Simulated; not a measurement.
# Nb2NOS MXene monolayer in a perpendicular field, part 3 of 4

Aim: how the Nb2NOS MXene monolayer screens a field along its normal, and what the field does to its bands. A positive field points along +c.

Plane-wave DFT, PBE-D3(BJ), built-in PAW (the session's first sound run).

So far. Step 8 (Single point, field 0.35 V/Å): The dipole is 0.108 e·Å, 0.111 e·Å from its value without field. Step 9 (Response, atoms held): The induced dipole is that of a conductor 6.53 Å thick.

**10. Field on, atoms free, field 0.1 V/Å**

This step: plane-wave DFT, PBE-D3(BJ), built-in PAW.

Now the atoms may follow the field. A weak field makes forces of meV/Å to tens of meV/Å, so the force tolerance is set well below the usual one.

input.yaml

```yaml
crystal:
  lattice:
    - [3.1822196657, 0.0, 0.0]
    - [-1.5911098328, 2.7558830709, 0.0]
    - [0.0, 0.0, 23.0450666077]
  atoms:
    - { symbol: S, position: [0.3333333333, 0.6666666667, 0.3905391186] }
    - { symbol: Nb, position: [0.6666666667, 0.3333333333, 0.4616782243] }
    - { symbol: "N", position: [0.0, 0.0, 0.5153875851] }
    - { symbol: Nb, position: [0.3333333333, 0.6666666667, 0.5642088702] }
    - { symbol: O, position: [0.6666666667, 0.3333333333, 0.6094608814] }
kpoints:
  mp_grid: { grid: [12, 12, 1] }
hamiltonian:
  xc: pbe
  dispersion: d3bj
scf:
  occupations: { method: fermi_dirac, width: 0.02585 }
  convergence: { dr2_threshold: 1.0e-10 }
efield:
  axis: 3
  dipole_correction: true
  ramp_position: 0.9288
  ramp_width: 0.1254
  amplitude: 0.1
relax:
  f_tol: 0.001
  max_steps: 60
output:
  write_potential: true
  write_density: true
  volumetric_format: npy
```

Run with:

```console
$ dft run input.yaml --threads 4 --pin off --max-ram 6144MiB --backend cpu --events-out ev --progress --plain --runs-dir out
```

Numbers of over 12 decimals in the logs are rounded to 6 here.

Output:

```text
[...]
Crystal: 5 atoms, lattice volume = 202.101 Å³
Basis set: ecut = 420 eV, 3965 PW (Γ), exchange–correlation on 48×48×320 points (8 copies of the dense FFT grid, shifted against one another)
Bands: 27, of which v1, the nominal top of the filled ones, is band 22 counted from 1 (21 counted from 0)
Symmetry: 6 space group operations
[...]
k-points: 19 of 144 (time reversal used)
[...]
SCF iter   1: F=—  HF=-10971.400239 eV  |F-HF|=—  |Δ(HF+E_count)|=         —  Δρ=1.00e-1  dr2=2.66e1  ethr=3.10e-3  p=0.034 e·Å  D=3.07e-2 V/Å  ΔV_dip=-0.71 eV  dr2_dipole=1.36e-1  V_vac-E_F(+/−)=6.43/5.18 eV  ⟨swp⟩=9.8  Hψ=3123  notcnv=0
[...]
SCF iter  13: F=-10964.337959 eV  HF=-10964.337959 eV  |F-HF|=6.55e-11  |Δ(HF+E_count)|=  8.77e-10  Δρ=6.03e-8  dr2=4.69e-12  ethr=1.00e-12  p=0.029 e·Å  D=2.61e-2 V/Å  ΔV_dip=-0.60 eV  dr2_dipole=1.66e-13  V_vac-E_F(+/−)=6.05/4.70 eV  ⟨swp⟩=8.0  Hψ=3035  notcnv=0
SCF 1 converged in 13 iterations: F = -10964.337959 eV  dr2 = 4.69e-12
[...]
relax step   1: F+E_penalty+E_count = -10964.33795869 eV  Δ(F+E_penalty+E_count) = +0.000e0 eV  max|allowed force component| = 3.252e-2 eV/Å  Δτ_max = 0.0000 Å  (13 SCF iters, accepted)
[...]
SCF iter   7: F=-10964.337999 eV  HF=-10964.337999 eV  |F-HF|=5.82e-11  |Δ(HF+E_count)|=  8.11e-10  Δρ=1.10e-7  dr2=3.04e-11  ethr=1.00e-12  p=0.030 e·Å  D=2.69e-2 V/Å  ΔV_dip=-0.62 eV  dr2_dipole=6.20e-13  V_vac-E_F(+/−)=6.04/4.71 eV  ⟨swp⟩=8.9  Hψ=3273  notcnv=0
SCF 2 converged in 7 iterations: F = -10964.337999 eV  dr2 = 3.04e-11
relax step   2: F+E_penalty+E_count = -10964.33799857 eV  Δ(F+E_penalty+E_count) = -3.988e-5 eV  max|allowed force component| = 8.002e-3 eV/Å  Δτ_max = 0.0020 Å  (7 SCF iters, accepted)
SCF iter   1: F=—  HF=-10964.338128 eV  |F-HF|=—  |Δ(HF+E_count)|=         —  Δρ=3.78e-5  dr2=3.35e-6  ethr=1.39e-7  p=0.030 e·Å  D=2.69e-2 V/Å  ΔV_dip=-0.62 eV  dr2_dipole=8.54e-8  V_vac-E_F(+/−)=6.04/4.71 eV  ⟨swp⟩=2.0  Hψ=1022  notcnv=0  defer=12
[...]
SCF iter   6: F=-10964.338002 eV  HF=-10964.338002 eV  |F-HF|=1.31e-10  |Δ(HF+E_count)|=   1.06e-9  Δρ=1.35e-7  dr2=3.24e-11  ethr=1.00e-12  p=0.030 e·Å  D=2.68e-2 V/Å  ΔV_dip=-0.62 eV  dr2_dipole=7.60e-15  V_vac-E_F(+/−)=6.04/4.71 eV  ⟨swp⟩=8.4  Hψ=3225  notcnv=0
SCF 3 converged in 6 iterations: F = -10964.338002 eV  dr2 = 3.24e-11
relax step   3: F+E_penalty+E_count = -10964.33800241 eV  Δ(F+E_penalty+E_count) = -3.840e-6 eV  max|allowed force component| = 3.460e-3 eV/Å  Δτ_max = 0.0006 Å  (6 SCF iters, accepted)
[...]
relax step   4: F+E_penalty+E_count = -10964.33800296 eV  Δ(F+E_penalty+E_count) = -5.552e-7 eV  max|allowed force component| = 1.621e-3 eV/Å  Δτ_max = 0.0002 Å  (6 SCF iters, accepted)
SCF iter   1: F=—  HF=-10964.338021 eV  |F-HF|=—  |Δ(HF+E_count)|=         —  Δρ=5.15e-6  dr2=4.02e-8  ethr=1.42e-9  p=0.030 e·Å  D=2.68e-2 V/Å  ΔV_dip=-0.62 eV  dr2_dipole=5.58e-11  V_vac-E_F(+/−)=6.04/4.71 eV  ⟨swp⟩=3.2  Hψ=1594  notcnv=0  defer=12
[...]
SCF iter   5: F=-10964.338003 eV  HF=-10964.338003 eV  |F-HF|=3.64e-12  |Δ(HF+E_count)|=  1.16e-10  Δρ=5.11e-8  dr2=5.47e-12  ethr=1.00e-12  p=0.030 e·Å  D=2.68e-2 V/Å  ΔV_dip=-0.62 eV  dr2_dipole=5.05e-13  V_vac-E_F(+/−)=6.04/4.71 eV  ⟨swp⟩=8.1  Hψ=2968  notcnv=0
SCF 5 converged in 5 iterations: F = -10964.338003 eV  dr2 = 5.47e-12
relax step   5: F+E_penalty+E_count = -10964.33800307 eV  Δ(F+E_penalty+E_count) = -1.005e-7 eV  max|allowed force component| = 4.311e-5 eV/Å  Δτ_max = 0.0001 Å  (5 SCF iters, accepted)
[...]
the band table was solved once a step of the walk had ended and its energy, with any forces and stress, was formed, with the checks that follow a solve (3063 applications of the Hamiltonian). They found nothing against the state; the energy, forces and stress were not computed again (output.eigenvalues in the input reference)
[...]
SCF converged after 5 iterations
Free energy (F): -10964.338003 eV
[...]
Internal energy: -10964.335773 eV  (E = F + TS)
E sigma→0 (E₀):  -10964.336888 eV
Entropy (-TS):   -0.002230 eV (-0.446 meV/atom)
Fermi energy:    1.068451 eV
Dipole field:    D = 0.026777 V/Å  (p = 0.029907 e·Å, saw-weighted, corrected)
Work function:   not extracted (applied field tilts the vacuum); planar V_es + V_field profile in the machine report
[...]
--- Forces (eV/Å), atoms counted from 1 ---
  atom   1  S     -0.00000000    -0.00000000     0.00001887
  atom   2  Nb     0.00000000     0.00000000    -0.00003249
  atom   3  N     -0.00000000    -0.00000000    -0.00000709
  atom   4  Nb    -0.00000000    -0.00000000     0.00004287
  atom   5  O      0.00000000     0.00000000    -0.00002337
  max |Σ_I F_I| component: 1.21e-6 eV/Å
--- Band table (eV; the first three rows and the last of 19) ---
  k-point 0: bands = [... 18 lower, -0.3692, -0.3692, -0.0266, -0.0266, 0.4720, 2.1010, 2.1010, 2.3503, ... 1 higher]
  k-point 1: bands = [... 18 lower, -0.8801, -0.6947, 0.0145, 0.4077, 0.7330, 1.9942, 2.1693, 2.6182, ... 1 higher]
  k-point 2: bands = [... 18 lower, -1.2739, -0.9143, -0.3834, 0.8596, 1.1924, 2.0369, 2.5027, 2.9724, ... 1 higher]
  k-point 18: bands = [... 18 lower, -2.8873, -2.4844, 0.6760, 1.2399, 1.6359, 2.8418, 3.2879, 3.5376, ... 1 higher]
--- Relaxed structure (5 steps of the walk, 5 accepted, 0 SCFs on fresh bases) ---
  F+E_penalty+E_count = -10964.33800307 eV   max|allowed force component| = 4.311e-5 eV/Å
  atoms:
    - { symbol: S, position: [0.333333, 0.666667, 0.390538] }
    - { symbol: Nb, position: [0.666667, 0.333333, 0.461717] }
    - { symbol: N, position: [0, 0, 0.515382] }
    - { symbol: Nb, position: [0.333333, 0.666667, 0.564240] }
    - { symbol: O, position: [0.666667, 0.333333, 0.609398] }
```

Run time: 3.8 s. Hardware: 4 threads of AMD EPYC 9R45 (Zen 5), shared host; peak memory 0.57 GiB.

Hardly anything moved in the relaxation; the energy changed by under 0.2 meV an atom.

This step gave:

```
energy at zero smearing : -10964.3369 eV
dipole along the normal : 0.02991 e·Å
```

The relaxation took 5 steps and lowered the energy by 4.4e-5 eV; the largest force on the free atoms ends at 4.3e-5 eV/Å.

The dipole is 0.0299 e·Å, 0.0327 e·Å from its value without field.

**11. Relaxing in the field, field -0.1 V/Å**

The opposite sign, again from the field-free geometry; the difference of the two cancels what relaxes without a field.

Edit input.yaml of step 10 so:

```diff
@@ -24,3 +24,3 @@
   ramp_width: 0.1254
-  amplitude: 0.1
+  amplitude: -0.1
 relax:
```

Output:

```text
[...]
Crystal: 5 atoms, lattice volume = 202.101 Å³
Basis set: ecut = 420 eV, 3965 PW (Γ), exchange–correlation on 48×48×320 points (8 copies of the dense FFT grid, shifted against one another)
Bands: 27, of which v1, the nominal top of the filled ones, is band 22 counted from 1 (21 counted from 0)
Symmetry: 6 space group operations
[...]
--- Relaxed structure (4 steps of the walk, 4 accepted, 0 SCFs on fresh bases) ---
  F+E_penalty+E_count = -10964.33852389 eV   max|allowed force component| = 8.162e-4 eV/Å
  atoms:
    - { symbol: S, position: [0.333333, 0.666667, 0.390544] }
    - { symbol: Nb, position: [0.666667, 0.333333, 0.461693] }
    - { symbol: N, position: [0, 0, 0.515353] }
    - { symbol: Nb, position: [0.333333, 0.666667, 0.564160] }
    - { symbol: O, position: [0.666667, 0.333333, 0.609526] }
[key lines of the parts left out:]
SCF converged after 6 iterations
Free energy (F): -10964.338524 eV
Fermi energy:    1.061373 eV
Dipole field:    D = -0.031433 V/Å  (p = -0.035107 e·Å, saw-weighted, corrected)
```

Run time: 3.4 s. Hardware: 4 threads; peak memory 0.57 GiB; 12 s of CPU time.

No atom moved by 0.005 Å in the relaxation.

This step gave:

- energy at zero smearing: -10964.3374 eV
- dipole along the normal: -0.03511 e·Å

The relaxation took 4 steps and lowered the energy by 6.0e-5 eV; the largest force on the free atoms ends at 8.2e-4 eV/Å.

The dipole is -0.0351 e·Å, -0.0323 e·Å from its value without field.

**12. Response, atoms relaxed**

This step: plane-wave DFT, PBE-D3(BJ), built-in PAW; response to a field along the normal, atoms relaxed.

The same analysis on the two relaxed runs holds the ionic part too; their mesh is coarser, so small differences from the held value can come from that.

Numbers from this step:

- equivalent conductor thickness p/(ε₀AE): 6.707 Å
- distance between the outer atoms: 5.046 Å

The dipole of the cell by applied field:

| applied field (V/Å) | dipole of the cell (e·Å) |
| --- | --- |
| -0.1000 | -0.0351 |
| 0.1000 | 0.0299 |

Local field over the applied field, running mean. From the potentials at -0.1 and 0.1 V/Å; running mean over 2.5 Å. Table of local field over applied field by z:

z (Å), local field over applied field and a bar from the least value:
```
      4.5      0.999 ##############################
      5.0      0.997 ##############################
      5.5      0.991 ##############################
      6.0      0.973 #############################
      6.5      0.927 ############################
      7.0      0.823 #########################
      7.5      0.671 #####################
      8.0      0.501 #################
      8.5      0.337 ############
      9.0      0.191 ########
      9.5      0.071 #####
     10.0      0.025 ####
     10.5      0.032 ####
     11.0      0.053 #####
     11.5      0.043 #####
     12.0     -0.069 ##
     12.5     -0.127 
     13.0      0.035 ####
     13.5      0.081 ######
     14.0      0.189 ########
     14.5      0.502 #################
     15.0      0.753 #######################
     15.5      0.759 ########################
     16.0      0.872 ###########################
     16.5      0.968 #############################
     17.0      0.991 ##############################
     17.5      0.998 ##############################
     18.0      0.999 ##############################
     18.5      1.000 ##############################
     19.0      1.000 ##############################
```

Electrons, planar mean, per unit field. Induced electron density against z:

| z (Å) | induced electron density (e/Å³ per V/Å) |
| --- | --- |
| 4.5 | 3.4e-6 |
| 5.0 | 1.1e-5 |
| 5.5 | 3.7e-5 |
| 6.0 | 1.2e-4 |
| 6.5 | 3.5e-4 |
| 7.0 | 9.7e-4 |
| 7.5 | 0.00234 |
| 8.0 | 0.00390 |
| 8.5 | 0.00246 |
| 9.0 | 7.4e-4 |
| 9.5 | -5.7e-4 |
| 10.0 | -0.00480 |
| 10.5 | -0.00106 |
| 11.0 | 0.00234 |
| 11.5 | -0.00159 |
| 12.0 | -0.00273 |
| 12.5 | -0.0119 |
| 13.0 | 0.00231 |
| 13.5 | 0.0276 |
| 14.0 | 0.00609 |
| 14.5 | -0.0194 |
| 15.0 | -0.00551 |
| 15.5 | -0.00149 |
| 16.0 | -4.1e-4 |
| 16.5 | -1.2e-4 |
| 17.0 | -3.3e-5 |
| 17.5 | -8.6e-6 |
| 18.0 | -1.7e-6 |

The induced dipole is that of a conductor 6.71 Å thick.

**13. Varying the input**

This step: plane-wave DFT, PBE-D3(BJ), built-in PAW.

An input spoilt on purpose, to show how the run answers: it repeats the earlier run at 0.1 V/Å with efield.ramp_width from 0.1254 to 0.9, and scf.max_iter set to 50.

Edit input.yaml of step 11 so:

```diff
@@ -12,3 +12,6 @@
 kpoints:
-  mp_grid: { grid: [12, 12, 1] }
+  mp_grid: { grid: [18, 18, 1] }
+  band_path:
+    path: [[0, 0, 0], [0.5, 0, 0], [0.33333333, 0.33333333, 0], [0, 0, 0]]
+    npoints: 16
 hamiltonian:
@@ -19,2 +22,3 @@
   convergence: { dr2_threshold: 1.0e-10 }
+  max_iter: 50
 efield:
@@ -23,7 +27,4 @@
   ramp_position: 0.9288
-  ramp_width: 0.1254
-  amplitude: -0.1
-relax:
-  f_tol: 0.001
-  max_steps: 60
+  ramp_width: 0.9
+  amplitude: 0.1
 output:
```

Output:

```text
Engine: dft, x86_64-unknown-linux-gnu
Pseudopotentials: kind: paw
Pseudopotential: S, paw, valence charge 6, recommended cutoff 420 eV (normal), S.paw
Pseudopotential: Nb, paw, valence charge 13, recommended cutoff 420 eV (normal), Nb.paw
Pseudopotential: N, paw, valence charge 5, recommended cutoff 420 eV (normal), N.paw
Pseudopotential: O, paw, valence charge 6, recommended cutoff 420 eV (normal), O.paw
Functional definition: PBE
  parameter kappa = 0.804
  parameter beta = 0.066725
  exchange = pbe_x(kappa = kappa, mu = beta*pi^2/3)
  correlation = pbe_c(beta = beta)
Crystal: 5 atoms, lattice volume = 202.101 Å³
Basis set: ecut = 420 eV, 3965 PW (Γ)
Bands: 27, of which v1, the nominal top of the filled ones, is band 22 counted from 1 (21 counted from 0)
Symmetry: 6 space group operations
Space group: P3m1 (ITA 156), of the structure as read, at distance tolerance 5.9e-5 Å
k-points: 37 of 324 (time reversal used)
Non-local potential: S, projectors of the file, l = 0: 2, l = 1: 2, l = 2: 2
Non-local potential: Nb, projectors of the file, l = 0: 3, l = 1: 2, l = 2: 2, l = 3: 1
Non-local potential: N, projectors of the file, l = 0: 2, l = 1: 2, l = 2: 1
Non-local potential: O, projectors of the file, l = 0: 2, l = 1: 2, l = 2: 1
PAW form: soft (Blöchl's): semilocal exchange-correlation on the pseudo side does not see the compensation charge
PAW one-centre angular grid: S, 110 points (default); XC on 64 Gauss nodes
PAW one-centre angular grid: Nb, 590 points (default); XC on 64 Gauss nodes
PAW one-centre angular grid: N, 110 points (default); XC on 64 Gauss nodes
PAW one-centre angular grid: O, 110 points (default); XC on 64 Gauss nodes
Initial density: superposition of atomic densities (neutral atoms: chi_scale 0, normalization atom, screened)
Initial wavefunctions: pseudopotential atomic-orbital guess
Functional: x = pbe(κ = 0.804, μ = 0.219515), c = pbe(β = 0.066725)
Error: efield: ion 0 (S) at fractional coordinate 0.3905 along the field axis lies inside the sawtooth ramp with 2 of the planes that the density is read on at each end, [0.9163, 0.8413] — the ramp must sit in vacuum (an ion there feels the fictitious reversed slope); set or move the ramp (efield.ramp_position / ramp_width) or move the geometry
```

Wall time 0.13 s (4 threads); peak memory 0.36 GiB.

The program refused the input before any cycle.

The program's message: “Error: efield: ion 0 (S) at fractional coordinate 0.3905 along the field axis lies inside the sawtooth ramp with 2 of the planes that the density is read on at each end, [0.9163, 0.8413] — the ramp mu …”

The fault put into the input: a ramp so wide that it reaches the atoms.

(Part 3 of 4 ends here.)

[Logs are printed without paths, hosts, clocks, repeated set-up lines and the standing remarks that a program may print on its own settings, such as how far it seeks lower states.]

[Hosts, paths, dates, database ids (printed as entryN), source tags and the programs' standing remarks are cut or masked in the printed files.]

[Maps of the electrostatic potential energy from the program leave out the sawtooth potential of an applied field or a dipole correction, so their vacuum need not be flat; planar profiles and work functions include it.]
